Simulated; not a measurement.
# Simulated STM of Pt(111)-(2x2)-Sn, hcp site

Wanted: filled- and empty-state images of Pt(111)-(2x2)-Sn, hcp site.

Calculated with an electronic-structure code; plane-wave DFT, PBE-D3(BJ), built-in PAW, in the first sound run; inputs show where later runs differ.

## Step 1: Starting point

The cell holds 17 atoms: 16 Pt and 1 Sn. Its edges and angles: a = 5.544 Å, b = 5.544 Å, c = 26.093 Å, α = 90.0°, β = 90.0°, γ = 60.0°. Vacuum lies along c.

## Step 2: Relaxing the slab

The structure is relaxed first, because levels and dipoles at a surface follow the positions of the outer atoms.

Contents of input.yaml:

```yaml
crystal:
  lattice:
    - [5.5437171645, 0.0, 0.0]
    - [2.7718585823, 4.8009998959, 0.0]
    - [0.0, 0.0, 26.0926661593]
  atoms:
    - { symbol: Pt, position: [0.0, 0.0, 0.325762034] }
    - { symbol: Pt, position: [0.0, 0.5, 0.325762034] }
    - { symbol: Pt, position: [0.5, 0.0, 0.325762034] }
    - { symbol: Pt, position: [0.5, 0.5, 0.325762034] }
    - { symbol: Pt, position: [0.16666667, 0.16666667, 0.4124995502] }
    - { symbol: Pt, position: [0.16666667, 0.66666667, 0.4124995502] }
    - { symbol: Pt, position: [0.66666667, 0.16666667, 0.4124995502] }
    - { symbol: Pt, position: [0.66666667, 0.66666667, 0.4124995502] }
    - { symbol: Pt, position: [0.33333333, 0.33333333, 0.4992370665] }
    - { symbol: Pt, position: [0.33333333, 0.83333333, 0.4992370665] }
    - { symbol: Pt, position: [0.83333333, 0.33333333, 0.4992370665] }
    - { symbol: Pt, position: [0.83333333, 0.83333333, 0.4992370665] }
    - { symbol: Pt, position: [0.0, 0.0, 0.5859745828] }
    - { symbol: Pt, position: [0.0, 0.5, 0.5859745828] }
    - { symbol: Pt, position: [0.5, 0.0, 0.5859745828] }
    - { symbol: Pt, position: [0.5, 0.5, 0.5859745828] }
    - { symbol: Sn, position: [0.3333333333, 0.3333333333, 0.674237966] }
kpoints:
  mp_grid: { grid: [6, 6, 1] }
hamiltonian:
  xc: pbe
  dispersion: d3bj
scf:
  occupations: { method: fermi_dirac, width: 0.1 }
  convergence: { dr2_threshold: 1.0e-08 }
efield:
  axis: 3
  dipole_correction: true
  ramp_position: 0.97
  ramp_width: 0.06
relax:
  f_tol: 0.015
  max_steps: 90
  constraints: [{ sites: [0, 1, 2, 3, 4, 5, 6, 7] }]
output:
  write_potential: true
  write_density: true
  volumetric_format: npy
```

Started as:

```
dft run input.yaml --threads 8 --pin off --max-ram 12288MiB --backend cpu --events-out ev --progress --plain --runs-dir out
```

Numbers of over 12 decimals in the logs are rounded to 6 here.

What it wrote:

```text
Engine: dft, aarch64-unknown-linux-gnu
Pseudopotentials: kind: paw
Pseudopotential: Pt, paw, valence charge 18, recommended cutoff 420 eV (normal), Pt.paw
Pseudopotential: Sn, paw, valence charge 14, recommended cutoff 420 eV (normal), Sn.paw
Functional definition: PBE
  parameter kappa = 0.804
  parameter beta = 0.066725
  exchange = pbe_x(kappa = kappa, mu = beta*pi^2/3)
  correlation = pbe_c(beta = beta)
Crystal: 17 atoms, lattice volume = 694.466 Å³
Basis set: ecut = 420 eV, 13611 PW (Γ), exchange–correlation on 80×80×360 points (8 copies of the dense FFT grid, shifted against one another)
Bands: 182, of which v1, the nominal top of the filled ones, is band 151 counted from 1 (150 counted from 0)
Symmetry: 6 space group operations
Space group: P3m1 (ITA 156), of the structure as read, at distance tolerance 8.9e-5 Å
k-points: 7 of 36 (time reversal used)
Non-local potential: Pt, projectors of the file, l = 0: 3, l = 1: 2, l = 2: 2, l = 3: 1
Non-local potential: Sn, projectors of the file, l = 0: 2, l = 1: 2, l = 2: 2, l = 3: 2
PAW form: soft (Blöchl's): semilocal exchange-correlation on the pseudo side does not see the compensation charge
PAW one-centre angular grid: Pt, 590 points (default); XC on 64 Gauss nodes
PAW one-centre angular grid: Sn, 590 points (default); XC on 64 Gauss nodes
Initial density: superposition of atomic densities (neutral atoms: chi_scale 0, normalization atom), corrected by the library's trained network
Initial wavefunctions: pseudopotential atomic-orbital guess
Functional: x = pbe(κ = 0.804, μ = 0.219515), c = pbe(β = 0.066725)
SCF iter   1: F=—  HF=-206399.442885 eV  |F-HF|=—  |Δ(HF+E_count)|=         —  Δρ=6.34e-3  dr2=2.58e0  ethr=1.77e-3  p=0.265 e·Å  D=6.92e-2 V/Å  ΔV_dip=-1.80 eV  dr2_dipole=1.66e-1  V_vac-E_F(+/−)=3.45/5.25 eV  ⟨swp⟩=7.6  Hψ=5381  notcnv=0  defer=71
efield: sawtooth ramp at fractional position 0.9700 (set: `efield.ramp_position`, or a place that a band, a saddle search or an elastic batch's reference lends), width 0.0600; the density the first Hamiltonian is built on has a dipole p = 0.265 e·Å; the dipole correction subtracts the counter field D = 6.92e-2 V/Å, which shifts the + side's vacuum level by -1.80 eV against the − side's; the planar-averaged density in the ramp window peaks in size at 1.5e-5 e/Å³
preconditioner: auto → LDOS  [metal: Δε(μ)=0.020 eV  Ē_g=8.159 eV  σ=0.100 eV  W_gap=0.05  n_scr=150 (ndim 8)  ℏωp=18.6 eV  f_vac=0.564  D(μ)=25.56/eV (n_scr^D=200)  β→1.0]
SCF iter   2: F=—  HF=-206399.395863 eV  |F-HF|=—  |Δ(HF+E_count)|=   4.70e-2  Δρ=3.58e-3  dr2=2.22e-1  ethr=8.55e-4  p=0.228 e·Å  D=5.95e-2 V/Å  ΔV_dip=-1.55 eV  dr2_dipole=5.02e-2  V_vac-E_F(+/−)=4.07/5.62 eV  ⟨swp⟩=2.1  Hψ=1544  notcnv=0  defer=91
SCF iter   3: F=—  HF=-206399.379796 eV  |F-HF|=—  |Δ(HF+E_count)|=   1.61e-2  Δρ=1.41e-3  dr2=1.41e-1  ethr=7.36e-5  p=0.239 e·Å  D=6.23e-2 V/Å  ΔV_dip=-1.62 eV  dr2_dipole=7.46e-4  V_vac-E_F(+/−)=3.96/5.58 eV  ⟨swp⟩=2.0  Hψ=1869  notcnv=0  defer=91
SCF iter   4: F=—  HF=-206399.374098 eV  |F-HF|=—  |Δ(HF+E_count)|=   5.70e-3  Δρ=8.30e-4  dr2=3.20e-2  ethr=4.65e-5  p=0.244 e·Å  D=6.37e-2 V/Å  ΔV_dip=-1.66 eV  dr2_dipole=4.57e-4  V_vac-E_F(+/−)=3.96/5.62 eV  ⟨swp⟩=2.3  Hψ=1665  notcnv=0  defer=91
SCF iter   5: F=—  HF=-206399.372552 eV  |F-HF|=—  |Δ(HF+E_count)|=   1.55e-3  Δρ=3.05e-4  dr2=2.64e-3  ethr=1.06e-5  p=0.242 e·Å  D=6.30e-2 V/Å  ΔV_dip=-1.64 eV  dr2_dipole=9.90e-6  V_vac-E_F(+/−)=3.99/5.64 eV  ⟨swp⟩=2.0  Hψ=1452  notcnv=0  defer=91
SCF iter   6: F=—  HF=-206399.372384 eV  |F-HF|=—  |Δ(HF+E_count)|=   1.68e-4  Δρ=1.12e-4  dr2=2.51e-4  ethr=8.75e-7  p=0.241 e·Å  D=6.29e-2 V/Å  ΔV_dip=-1.64 eV  dr2_dipole=3.41e-6  V_vac-E_F(+/−)=4.00/5.64 eV  ⟨swp⟩=2.0  Hψ=1726  notcnv=0  defer=91
SCF iter   7: F=—  HF=-206399.372472 eV  |F-HF|=—  |Δ(HF+E_count)|=   8.77e-5  Δρ=4.53e-5  dr2=3.70e-5  ethr=8.31e-8  p=0.241 e·Å  D=6.28e-2 V/Å  ΔV_dip=-1.64 eV  dr2_dipole=5.59e-8  V_vac-E_F(+/−)=4.00/5.64 eV  ⟨swp⟩=2.0  Hψ=1535  notcnv=0  defer=91
SCF iter   8: F=—  HF=-206399.372475 eV  |F-HF|=—  |Δ(HF+E_count)|=   3.38e-6  Δρ=2.25e-5  dr2=8.27e-6  ethr=1.22e-8  p=0.241 e·Å  D=6.28e-2 V/Å  ΔV_dip=-1.64 eV  dr2_dipole=1.05e-9  V_vac-E_F(+/−)=4.00/5.64 eV  ⟨swp⟩=2.0  Hψ=1697  notcnv=0  defer=91
SCF iter   9: F=—  HF=-206399.372792 eV  |F-HF|=—  |Δ(HF+E_count)|=   3.17e-4  Δρ=1.06e-5  dr2=2.54e-6  ethr=2.74e-9  p=0.241 e·Å  D=6.28e-2 V/Å  ΔV_dip=-1.64 eV  dr2_dipole=7.56e-10  V_vac-E_F(+/−)=4.00/5.64 eV  ⟨swp⟩=2.0  Hψ=1716  notcnv=0  defer=91
SCF iter  10: F=—  HF=-206399.372793 eV  |F-HF|=—  |Δ(HF+E_count)|=   5.13e-7  Δρ=3.51e-6  dr2=1.72e-7  ethr=8.42e-10  p=0.241 e·Å  D=6.28e-2 V/Å  ΔV_dip=-1.64 eV  dr2_dipole=2.68e-10  V_vac-E_F(+/−)=4.00/5.64 eV  ⟨swp⟩=2.0  Hψ=1669  notcnv=0  defer=91
SCF iter  11: F=—  HF=-206399.372793 eV  |F-HF|=—  |Δ(HF+E_count)|=   8.41e-8  Δρ=1.22e-6  dr2=1.83e-8  ethr=5.69e-11  p=0.241 e·Å  D=6.28e-2 V/Å  ΔV_dip=-1.64 eV  dr2_dipole=1.89e-10  V_vac-E_F(+/−)=4.00/5.64 eV  ⟨swp⟩=2.9  Hψ=1992  notcnv=0  defer=91
SCF iter  12: F=-206399.372793 eV  HF=-206399.372793 eV  |F-HF|=5.44e-9  |Δ(HF+E_count)|=   3.06e-8  Δρ=4.96e-7  dr2=5.14e-9  ethr=3.31e-12  p=0.241 e·Å  D=6.28e-2 V/Å  ΔV_dip=-1.64 eV  dr2_dipole=2.18e-10  V_vac-E_F(+/−)=4.00/5.64 eV  ⟨swp⟩=9.1  Hψ=8286  notcnv=0
SCF 1 converged in 12 iterations: F = -206399.372793 eV  dr2 = 5.14e-9
  greatest PAW one-centre occupation: 1.000 electrons in one spin orbital (limit 2), on the Pt atom at site 7 (counted from 0), in its partial waves of l = 0
relax step   1: F+E_penalty+E_count = -206399.37279283 eV  Δ(F+E_penalty+E_count) = +0.000e0 eV  max|allowed force component| = 1.653e0 eV/Å  Δτ_max = 0.0000 Å  (12 SCF iters, accepted)
Initial density: handed on by an earlier stage of this run
Initial wavefunctions: those handed on with the density
iter 1 solved again at ethr=5.20e-4 eV; its pass at ethr=3.10e-3 eV (dr2=1.57e0 eV) is discarded
SCF iter   1: F=—  HF=-206399.568680 eV  |F-HF|=—  |Δ(HF+E_count)|=         —  Δρ=8.28e-3  dr2=1.60e0  ethr=5.20e-4  p=0.241 e·Å  D=6.28e-2 V/Å  ΔV_dip=-1.64 eV  dr2_dipole=7.80e-1  V_vac-E_F(+/−)=4.04/5.68 eV  ⟨swp⟩=1.4  Hψ=4537  notcnv=0  defer=94
[...]
efield: sawtooth ramp at fractional position 0.9700 (set: `efield.ramp_position`, or a place that a band, a saddle search or an elastic batch's reference lends), width 0.0600; the density the first Hamiltonian is built on has a dipole p = 0.205 e·Å; the dipole correction subtracts the counter field D = 5.35e-2 V/Å, which shifts the + side's vacuum level by -1.39 eV against the − side's; the planar-averaged density in the ramp window peaks in size at 3.1e-6 e/Å³
preconditioner: auto → LDOS  [metal: Δε(μ)=0.032 eV  Ē_g=8.282 eV  σ=0.100 eV  W_gap=0.08  n_scr=150 (ndim 8)  ℏωp=18.6 eV  f_vac=0.564  D(μ)=25.07/eV (n_scr^D=188)  β→1.0]
SCF iter   2: F=—  HF=-206399.622064 eV  |F-HF|=—  |Δ(HF+E_count)|=   3.87e-5  Δρ=2.09e-4  dr2=8.87e-4  ethr=5.39e-7  p=0.206 e·Å  D=5.36e-2 V/Å  ΔV_dip=-1.40 eV  dr2_dipole=1.66e-4  V_vac-E_F(+/−)=4.26/5.66 eV  ⟨swp⟩=2.4  Hψ=2361  notcnv=0  defer=94
SCF iter   3: F=—  HF=-206399.621946 eV  |F-HF|=—  |Δ(HF+E_count)|=   1.18e-4  Δρ=9.37e-5  dr2=2.77e-4  ethr=2.94e-7  p=0.205 e·Å  D=5.34e-2 V/Å  ΔV_dip=-1.39 eV  dr2_dipole=1.55e-7  V_vac-E_F(+/−)=4.26/5.66 eV  ⟨swp⟩=2.0  Hψ=2085  notcnv=0  defer=94
SCF iter   4: F=—  HF=-206399.621902 eV  |F-HF|=—  |Δ(HF+E_count)|=   4.35e-5  Δρ=3.33e-5  dr2=1.66e-5  ethr=9.17e-8  p=0.205 e·Å  D=5.35e-2 V/Å  ΔV_dip=-1.39 eV  dr2_dipole=9.83e-10  V_vac-E_F(+/−)=4.26/5.66 eV  ⟨swp⟩=2.0  Hψ=1759  notcnv=0  defer=94
SCF iter   5: F=—  HF=-206399.622215 eV  |F-HF|=—  |Δ(HF+E_count)|=   3.12e-4  Δρ=1.11e-5  dr2=3.68e-6  ethr=5.49e-9  p=0.205 e·Å  D=5.35e-2 V/Å  ΔV_dip=-1.40 eV  dr2_dipole=9.57e-8  V_vac-E_F(+/−)=4.26/5.66 eV  ⟨swp⟩=2.0  Hψ=1971  notcnv=0  defer=94
SCF iter   6: F=—  HF=-206399.622215 eV  |F-HF|=—  |Δ(HF+E_count)|=   9.43e-8  Δρ=5.18e-6  dr2=5.36e-7  ethr=1.22e-9  p=0.205 e·Å  D=5.35e-2 V/Å  ΔV_dip=-1.40 eV  dr2_dipole=6.70e-9  V_vac-E_F(+/−)=4.26/5.66 eV  ⟨swp⟩=2.0  Hψ=1700  notcnv=0  defer=94
SCF iter   7: F=—  HF=-206399.622215 eV  |F-HF|=—  |Δ(HF+E_count)|=   1.17e-7  Δρ=2.26e-6  dr2=7.51e-8  ethr=1.78e-10  p=0.205 e·Å  D=5.35e-2 V/Å  ΔV_dip=-1.40 eV  dr2_dipole=9.65e-12  V_vac-E_F(+/−)=4.26/5.66 eV  ⟨swp⟩=2.0  Hψ=1747  notcnv=0  defer=94
SCF iter   8: F=—  HF=-206399.622215 eV  |F-HF|=—  |Δ(HF+E_count)|=   3.47e-8  Δρ=1.14e-6  dr2=2.41e-8  ethr=2.49e-11  p=0.205 e·Å  D=5.35e-2 V/Å  ΔV_dip=-1.40 eV  dr2_dipole=8.91e-11  V_vac-E_F(+/−)=4.26/5.66 eV  ⟨swp⟩=2.0  Hψ=1753  notcnv=0  defer=94
SCF iter   9: F=-206399.622215 eV  HF=-206399.622215 eV  |F-HF|=8.93e-9  |Δ(HF+E_count)|=   2.05e-8  Δρ=6.18e-7  dr2=5.59e-9  ethr=3.31e-12  p=0.205 e·Å  D=5.35e-2 V/Å  ΔV_dip=-1.40 eV  dr2_dipole=3.03e-10  V_vac-E_F(+/−)=4.26/5.66 eV  ⟨swp⟩=9.0  Hψ=7945  notcnv=0
SCF 4 converged in 9 iterations: F = -206399.622215 eV  dr2 = 5.59e-9
relax step   4: F+E_penalty+E_count = -206399.62221478 eV  Δ(F+E_penalty+E_count) = -4.508e-4 eV  max|allowed force component| = 1.368e-2 eV/Å  Δτ_max = 0.0086 Å  (9 SCF iters, accepted)
NSCF: frozen V_eff on 7 k-points
the band table was solved once a step of the walk had ended and its energy, with any forces and stress, was formed, with the checks that follow a solve (6022 applications of the Hamiltonian). They found nothing against the state; the energy, forces and stress were not computed again (output.eigenvalues in the input reference)
WARN: The output density's exchange-correlation potential varies sharply where the density is thin. Do not read a vacuum level from v_tot or v_xc, or from such a field of the output density. On a cell that repeats whose density bears no net charge and no dipole along the vacuum's axis use v_es (v_loc + v_h of the components); under efield.dipole_correction with no amplitude use v_es + v_field, which holds any externa [...]
SCF converged after 9 iterations
Free energy (F): -206399.622215 eV
Harris-Foulkes:  -206399.622215 eV  (|F-HF|=8.93e-9)
Internal energy: -206398.814720 eV  (E = F + TS)
E sigma→0 (E₀):  -206399.218467 eV
Entropy (-TS):   -0.807495 eV (-47.500 meV/atom)
Fermi energy:    5.474255 eV
Dipole field:    D = 0.053507 V/Å  (p = 0.205352 e·Å, saw-weighted, corrected)
Work function:   Φ+ = 4.2595 eV   Φ− = 5.6557 eV
Levels:          The Fermi level and band energies are counted from a zero that moves with the ramp; work functions are not
--- Per-component energies (eV) ---
  E_band       = -7288.875463
  E_kinetic    = 10381.683856
  E_local      = -562294.824451  (includes V_loc(G=0)·N_el)
  E_nonlocal   = 3167.159442
  E_hartree    = 275673.503515
  E_xc         = -4565.214468
  E_vxc        = -4932.909755  (∫ρ·V_xc dr)
  E_paw        = -155400.029225  (= ΣΔE_a)
  E_vpaw       = -4971.014598  (= ΣTr[D̂ρ^β])
  E_aug_tail   = 0.003205  (compensation charges beyond the density's cutoff)
  E_efield     = 0.005494  (sawtooth field / dipole correction)
  E_vefield    = 14.021951  (∫n·V_field dr)
  E_ewald      = 226648.733695
  E_disp       = -9.835783  (pairwise vdW)
  E_smearing   = -0.807495  (= −TS)
  E_closure    = -0.000000  (closes the sum)
  Σ components = -206399.622215   (vs F -206399.622215, Δ=0.00e0)
--- Forces (eV/Å), atoms counted from 1 ---
  atom   1  Pt    -0.00000000     0.00000000    -0.34083683
  atom   2  Pt    -0.01034595     0.00597324    -0.29056365
  atom   3  Pt    -0.00000000    -0.01194648    -0.29056365
  atom   4  Pt     0.01034595     0.00597324    -0.29056365
  atom   5  Pt    -0.02136003    -0.01233222     0.24923135
  atom   6  Pt     0.00000000     0.02466444     0.24923135
  atom   7  Pt     0.02136003    -0.01233222     0.24923135
  atom   8  Pt     0.00000000    -0.00000000     0.45764798
  atom   9  Pt     0.00000000     0.00000000     0.01317808
  atom  10  Pt     0.00118353    -0.00068331     0.00933338
  atom  11  Pt     0.00000000     0.00136662     0.00933338
  atom  12  Pt    -0.00118353    -0.00068331     0.00933338
  atom  13  Pt     0.00000000    -0.00000000    -0.01005314
  atom  14  Pt     0.00126718    -0.00073161    -0.00342205
  atom  15  Pt     0.00000000     0.00146321    -0.00342205
  atom  16  Pt    -0.00126718    -0.00073161    -0.00342205
  atom  17  Sn    -0.00000000     0.00000000    -0.01367587
  max |Σ_I F_I| component: 2.68e-6 eV/Å
--- Band table (eV; the first three rows and the last of 7) ---
  k-point 0: bands = [... 147 lower, 5.7764, 5.7941, 5.8658, 5.9187, 5.9187, 6.0656, 6.0680, 6.0680, ... 27 higher]
  k-point 1: bands = [... 147 lower, 5.5029, 5.5197, 5.5447, 5.6343, 5.7262, 5.7454, 5.7902, 5.7904, ... 27 higher]
  k-point 2: bands = [... 147 lower, 5.0500, 5.0988, 5.4008, 5.4052, 5.4376, 5.5161, 5.7195, 5.7557, ... 27 higher]
  k-point 6: bands = [... 147 lower, 5.0355, 5.0388, 5.0524, 5.0621, 5.1365, 5.1819, 5.1831, 5.1967, ... 27 higher]
--- Relaxed structure (4 steps of the walk, 4 accepted, 0 SCFs on fresh bases) ---
  F+E_penalty+E_count = -206399.62221478 eV   max|allowed force component| = 1.368e-2 eV/Å
  atoms:
    - { symbol: Pt, position: [1.523835524004024e-17, 1.523835524004024e-17, 0.325762034] }
    - { symbol: Pt, position: [0.0, 0.500000, 0.325762034] }
    - { symbol: Pt, position: [0.500000, 1.523835524044414e-17, 0.325762034] }
    - { symbol: Pt, position: [0.500000, 0.500000, 0.325762034] }
    - { symbol: Pt, position: [0.166667, 0.166667, 0.412500] }
    - { symbol: Pt, position: [0.166667, 0.666667, 0.412500] }
    - { symbol: Pt, position: [0.666667, 0.166667, 0.412500] }
    - { symbol: Pt, position: [0.666667, 0.666667, 0.412500] }
    - { symbol: Pt, position: [0.333333, 0.333333, 0.500107] }
    - { symbol: Pt, position: [0.333530, 0.833235, 0.499716] }
    - { symbol: Pt, position: [0.833235, 0.333530, 0.499716] }
    - { symbol: Pt, position: [0.833235, 0.833235, 0.499716] }
    - { symbol: Pt, position: [1.676434248381752e-17, 1.5238355240049418e-17, 0.587727] }
    - { symbol: Pt, position: [-0.006543, 0.503271, 0.589945] }
    - { symbol: Pt, position: [0.503271, -0.006543, 0.589945] }
    - { symbol: Pt, position: [0.503271, 0.503271, 0.589945] }
    - { symbol: Sn, position: [0.333333, 0.333333, 0.670494] }
```

The job ended after 52 s (8 threads of Arm Neoverse V2, shared host; peak memory 4.2 GiB).

Relaxation path:

```
step  energy less that of the first step (eV)  largest force component (eV/Å)
   1                                   0.0000                          1.6534
   2                                  -0.0952                          1.8906
   3                                  -0.2490                          0.0398
   4                                  -0.2494                          0.0137
```

Forces are held to the 6 operations that the run works with; a distortion that breaks them can't arise in this run.

The atoms that moved most (Å):

```
atom      dx      dy      dz  length
Pt14  -0.027   0.016   0.104   0.108
Pt15   0.000  -0.031   0.104   0.108
Pt16   0.027   0.016   0.104   0.108
Sn17   0.000   0.000  -0.098   0.098
Pt13   0.000   0.000   0.046   0.046
 Pt9   0.000   0.000   0.023   0.023
Pt10   0.001   0.000   0.013   0.013
Pt11   0.000   0.001   0.013   0.013
```

The relaxed structure:

```cif
data_structure
_symmetry_space_group_name_H-M 'P 1'
_symmetry_Int_Tables_number 1
_cell_length_a 5.5437
_cell_length_b 5.5437
_cell_length_c 26.0927
_cell_angle_alpha 90.000
_cell_angle_beta 90.000
_cell_angle_gamma 60.000
_cell_volume 694.47
loop_
_atom_site_label
_atom_site_type_symbol
_atom_site_fract_x
_atom_site_fract_y
_atom_site_fract_z
_atom_site_occupancy
Pt1 Pt 0.00000 0.00000 0.32576 1
Pt2 Pt 0.00000 0.50000 0.32576 1
Pt3 Pt 0.50000 0.00000 0.32576 1
Pt4 Pt 0.50000 0.50000 0.32576 1
Pt5 Pt 0.16667 0.16667 0.41250 1
Pt6 Pt 0.16667 0.66667 0.41250 1
Pt7 Pt 0.66667 0.16667 0.41250 1
Pt8 Pt 0.66667 0.66667 0.41250 1
Pt9 Pt 0.33333 0.33333 0.50011 1
Pt10 Pt 0.33353 0.83323 0.49972 1
Pt11 Pt 0.83323 0.33353 0.49972 1
Pt12 Pt 0.83323 0.83323 0.49972 1
Pt13 Pt 0.00000 0.00000 0.58773 1
Pt14 Pt 0.99346 0.50327 0.58995 1
Pt15 Pt 0.50327 0.99346 0.58995 1
Pt16 Pt 0.50327 0.50327 0.58995 1
Sn17 Sn 0.33333 0.33333 0.67049 1
```

This step gave:

| Quantity | Value |
| --- | --- |
| energy at zero smearing | -206399.2185 eV |
| work function, upper face | 4.260 eV |
| work function, lower face | 5.656 eV |
| dipole along the normal | 0.2054 e·Å |
| step between the vacuum levels | -1.396 eV |

The relaxation took 4 steps and lowered the energy by 0.25 eV; the largest force on the free atoms ends at 0.014 eV/Å.

The work function of the upper face is 4.26 eV.

(Continued in part 2 of 3.)

[Logs are printed without paths, hosts, clocks, repeated set-up lines and the standing remarks that a program may print on its own settings, such as how far it seeks lower states.]

[Hosts, paths, dates, database ids (printed as entryN), source tags and the programs' standing remarks are cut or masked in the printed files.]
